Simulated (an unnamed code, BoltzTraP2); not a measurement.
# Band extrema and thermoelectric coefficients of CaCeS3 (invented, perovskite type), part 2 of 4

Aim: where do the bands of CaCeS3 (invented, perovskite type) have their extrema, how heavy are electrons and holes, and what Seebeck coefficient follows?

unnamed code; DFT PBEsol, scalar-relativistic, plane waves, PAW.

So far, gap on the ground-state mesh (eV): step 2 (a first look on a coarse mesh) 0.703; step 3 (relaxing cell and atoms, k-mesh 6×6×6, smearing width 0.02 eV) 0.963. The relaxed cell has a = 5.191 Å (conventional setting).

## (6) Bands over the whole zone

A mesh of 10×10×10 points at fixed density shows where the extrema lie and feeds the interpolation.

Input file input.yaml:

```yaml
crystal:
  lattice:
    - [5.191112022, 0.0, 0.0]
    - [0.0, 5.191112022, 0.0]
    - [0.0, 0.0, 5.191112022]
  atoms:
    - { symbol: Ca, position: [0.0, 0.0, 0.0] }
    - { symbol: Ce, position: [0.5, 0.5, 0.5] }
    - { symbol: S, position: [0.5, 0.5, 0.0] }
    - { symbol: S, position: [0.5, 0.0, 0.5] }
    - { symbol: S, position: [0.0, 0.5, 0.5] }
kpoints:
  mp_grid: { grid: [6, 6, 6] }
  band_path:
    path:
      - [[0.0, 0.0, 0.0], [0.0, 0.5, 0.0], [0.5, 0.5, 0.0], [0.0, 0.0, 0.0], [0.5, 0.5, 0.5], [0.0, 0.5, 0.0]]
      - [[0.5, 0.5, 0.5], [0.5, 0.5, 0.0]]
    npoints: 8
hamiltonian:
  xc: pbesol
scf:
  occupations: { method: gaussian, width: 0.01 }
  n_extra_bands: 11
output:
  eigenvalues: true
  boltztrap: { nscf_kmesh: [10, 10, 10] }
checkpoint:
  read: start.run
  write: ck
  compress: false
  write_wavefunctions: false
  write_every: 100000
```

Launch:

```console
> dft run input.yaml --threads 4 --pin off --max-ram 9216MiB --backend cpu --events-out ev --progress --plain --runs-dir out
```

Numbers of over 12 decimals in the logs are rounded to 6 here.

Output:

```text
Warning: checkpoint.read: basis.xc_grid differs: saved 2, current 1 (points along each axis for each point of the dense box; where the key is left out runs that use forces, runs that use the stress, dielectric runs by a finite field, finite-displacement phonons, runs of phonons.displacement_patterns under a GGA or a meta-GGA, phonons by method: dfpt, dielectric runs by the response, runs on support functions, runs on [...]
[...]
Crystal: 5 atoms, lattice volume = 139.888 Å³
Basis set: ecut = 420 eV, 2777 PW (Γ)
Bands: 31, of which v1, the nominal top of the filled ones, is band 20 counted from 1 (19 counted from 0)
Symmetry: 48 space group operations
[...]
k-points: 20 of 216
[...]
SCF iter   7: F=-10940.569495 eV  HF=-10940.569495 eV  |F-HF|=0.00e0  |Δ(HF+E_count)|=    0.00e0  Δρ=1.18e-8  dr2=1.58e-13  ethr=1.00e-12  ⟨swp⟩=1.0  Hψ=1320  notcnv=0
SCF 1 converged in 7 iterations: F = -10940.569495 eV  dr2 = 1.58e-13
[...]
NSCF: frozen V_eff on 50 k-points
[...]
SCF converged after 7 iterations
Free energy (F): -10940.569495 eV
[...]
Internal energy: -10940.569495 eV  (E = F + TS)
E sigma→0 (E₀):  -10940.569495 eV
Fermi energy:    6.482798 eV
[...]
--- Band table (eV; the first three rows and the last of 20) ---
  k-point 0: bands = [... 16 lower, 4.7462, 5.3821, 5.3821, 5.3821, 7.1930, 7.4452, 7.5831, 7.5831, ... 7 higher]
  k-point 1: bands = [... 16 lower, 4.6128, 4.7857, 5.3746, 5.3746, 7.1805, 7.3501, 7.3501, 7.5393, ... 7 higher]
  k-point 2: bands = [... 16 lower, 4.3581, 4.3795, 5.3689, 5.3689, 7.1621, 7.2628, 7.2628, 7.4993, ... 7 higher]
  k-point 19: bands = [... 16 lower, 2.8672, 6.0014, 6.0014, 6.0014, 6.9640, 7.1093, 7.1093, 7.1093, ... 7 higher]
```

Run time: 4.2 s. Hardware: 4 threads of Arm Neoverse V2, shared host; peak memory 0.45 GiB; 16 s of CPU time.

Numbers from this step:

| Item | Value |
| --- | --- |
| free energy | -10940.5695 eV |

Electronic bands along the path, in eV, zero at the Fermi level of the run; v1 is the highest filled band, c1 the lowest empty one:

```
    point     v4     v3     v2     v1    c1    c2    c3    c4
        Γ  -1.74  -1.10  -1.10  -1.10  0.71  0.96  1.10  1.10
  halfway  -2.02  -1.99  -1.11  -1.11  0.69  0.81  0.81  1.03
        X  -2.21  -2.21  -1.11  -1.11  0.67  0.76  0.76  1.00
  halfway  -2.45  -2.10  -1.20  -1.14  0.67  0.71  0.71  0.89
        M  -2.39  -2.39  -1.15  -0.56  0.67  0.67  0.67  0.68
  halfway  -2.17  -2.11  -1.37  -1.13  0.68  0.74  0.75  0.98
        Γ  -1.74  -1.10  -1.10  -1.10  0.71  0.96  1.10  1.10
  halfway  -2.32  -1.53  -1.53  -1.23  0.66  0.72  0.72  0.91
        R  -3.62  -0.48  -0.48  -0.48  0.48  0.63  0.63  0.63
  halfway  -2.35  -1.46  -1.36  -1.07  0.64  0.69  0.70  0.86
        X  -2.21  -2.21  -1.11  -1.11  0.67  0.76  0.76  1.00
jump to R  -3.62  -0.48  -0.48  -0.48  0.48  0.63  0.63  0.63
  halfway  -2.41  -1.22  -1.22  -0.52  0.60  0.66  0.66  0.67
        M  -2.39  -2.39  -1.15  -0.56  0.67  0.67  0.67  0.68
```

On this path the gap is direct, 0.96 eV, with the valence top at R and the conduction bottom at R.

## (7) Effective masses

The curvature is taken from levels at small steps around each extremum, in 13 directions and at two step lengths.

input.yaml, the sections that differ from step 6:

```yaml
kpoints:
  mp_grid: { grid: [6, 6, 6] }
output:
  eigenvalues: true
  eigenstates:
    kpoints:
      - [-0.5, -0.5, -0.5]
      - [-0.493390471, -0.5, -0.5]
      - [-0.5, -0.493390471, -0.5]
      - [-0.5, -0.5, -0.493390471]
      - [-0.495326357, -0.495326357, -0.5]
      - [-0.495326357, -0.504673643, -0.5]
      - [-0.495326357, -0.5, -0.495326357]
      - [-0.495326357, -0.5, -0.504673643]
      [... 98 more points cut here ...]
# crystal, hamiltonian, scf, checkpoint: as in step 6
```

Output:

```text
[...]
Crystal: 5 atoms, lattice volume = 139.888 Å³
Basis set: ecut = 420 eV, 2777 PW (Γ)
Bands: 31, of which v1, the nominal top of the filled ones, is band 20 counted from 1 (19 counted from 0)
Symmetry: 48 space group operations
[...]
k-points: 20 of 216
[...]
SCF iter   7: F=-10940.569495 eV  HF=-10940.569495 eV  |F-HF|=0.00e0  |Δ(HF+E_count)|=    0.00e0  Δρ=1.18e-8  dr2=1.58e-13  ethr=1.00e-12  ⟨swp⟩=1.0  Hψ=1320  notcnv=0
SCF 1 converged in 7 iterations: F = -10940.569495 eV  dr2 = 1.58e-13
[...]
SCF converged after 7 iterations
Free energy (F): -10940.569495 eV
[...]
Internal energy: -10940.569495 eV  (E = F + TS)
E sigma→0 (E₀):  -10940.569495 eV
Fermi energy:    6.482798 eV
[...]
--- Band table (eV; the first three rows and the last of 20) ---
  k-point 0: bands = [... 16 lower, 4.7462, 5.3821, 5.3821, 5.3821, 7.1930, 7.4452, 7.5831, 7.5831, ... 7 higher]
  k-point 1: bands = [... 16 lower, 4.6128, 4.7857, 5.3746, 5.3746, 7.1805, 7.3501, 7.3501, 7.5393, ... 7 higher]
  k-point 2: bands = [... 16 lower, 4.3581, 4.3795, 5.3689, 5.3689, 7.1621, 7.2628, 7.2628, 7.4993, ... 7 higher]
  k-point 19: bands = [... 16 lower, 2.8672, 6.0014, 6.0014, 6.0014, 6.9640, 7.1093, 7.1093, 7.1093, ... 7 higher]
```

Run time: 4.9 s. Hardware: 4 threads; peak memory 0.52 GiB; 18 s of CPU time.

Numbers from this step:

```yaml
gap: 0.9626 eV
least_direct_gap_at_the_extrema: 0.9626 eV
```

Principal masses from central differences at 0.008 and 0.03 1/Å; none where several bands meet, where no mass tensor could be fitted or where the gap at the point is too small for a parabola. Band extrema:

| band | point | k1 | k2 | k3 | valleys in the zone | degeneracy | E - E_VBM (eV) | direct gap there (eV) | m1 (m_e) | m2 (m_e) | m3 (m_e) | DOS mass of one valley (m_e) | conductivity mass (m_e) | non-parabolicity (1/eV) |
| --- | --- | --- | --- | --- | --- | --- | --- | --- | --- | --- | --- | --- | --- | --- |
| conduction | R | -0.5 | -0.5 | -0.5 | 1 | 1 | 0.9626 | 0.9626 | 1.88 | 1.88 | 1.88 | 1.88 | 1.88 | - |
| valence | R | -0.5 | -0.5 | -0.5 | 1 | 3 | 0 | 0.9626 | - | - | - | - | - | - |

Cartesian directions of the cell. Directional masses, by row:

```
      band  point  branch from the edge  offset from the edge (eV)  m along 100 (m_e)  m along 010 (m_e)  m along 001 (m_e)  m along 110 (m_e)  m along 101 (m_e)  m along 011 (m_e)  m along 111 (m_e)
conduction      R                     1                          0               1.88               1.88               1.88               1.88               1.88               1.88               1.88
   valence      R                     1                          0               6.53               6.53               6.53               1.04               1.04               1.04              0.813
   valence      R                     2                          0              0.353              0.353              0.353              0.495              0.495              0.495              0.437
   valence      R                     3                          0              0.353              0.353              0.353              0.353              0.353              0.353              0.437
```

Band alignment, in eV, zero at the valence-band maximum:

```
              energy (eV)
conduction R         0.96
   valence R         0.00
   valence R         0.00
   valence R         0.00
```

The refined gap is 0.963 eV, within a few meV of the value on the ground-state mesh. The valence top is threefold here, which spin–orbit coupling would split.

(Continued in part 3 of 4.)

[Launcher and loader lines and one remark on files are left out of these logs.]

[Logs are printed without paths, hosts, clocks, repeated set-up lines and the standing remarks that a program may print on its own settings, such as how far it seeks lower states.]

[Hosts, paths, dates, database ids (printed as entryN), source tags and the programs' standing remarks are cut or masked in the printed files.]
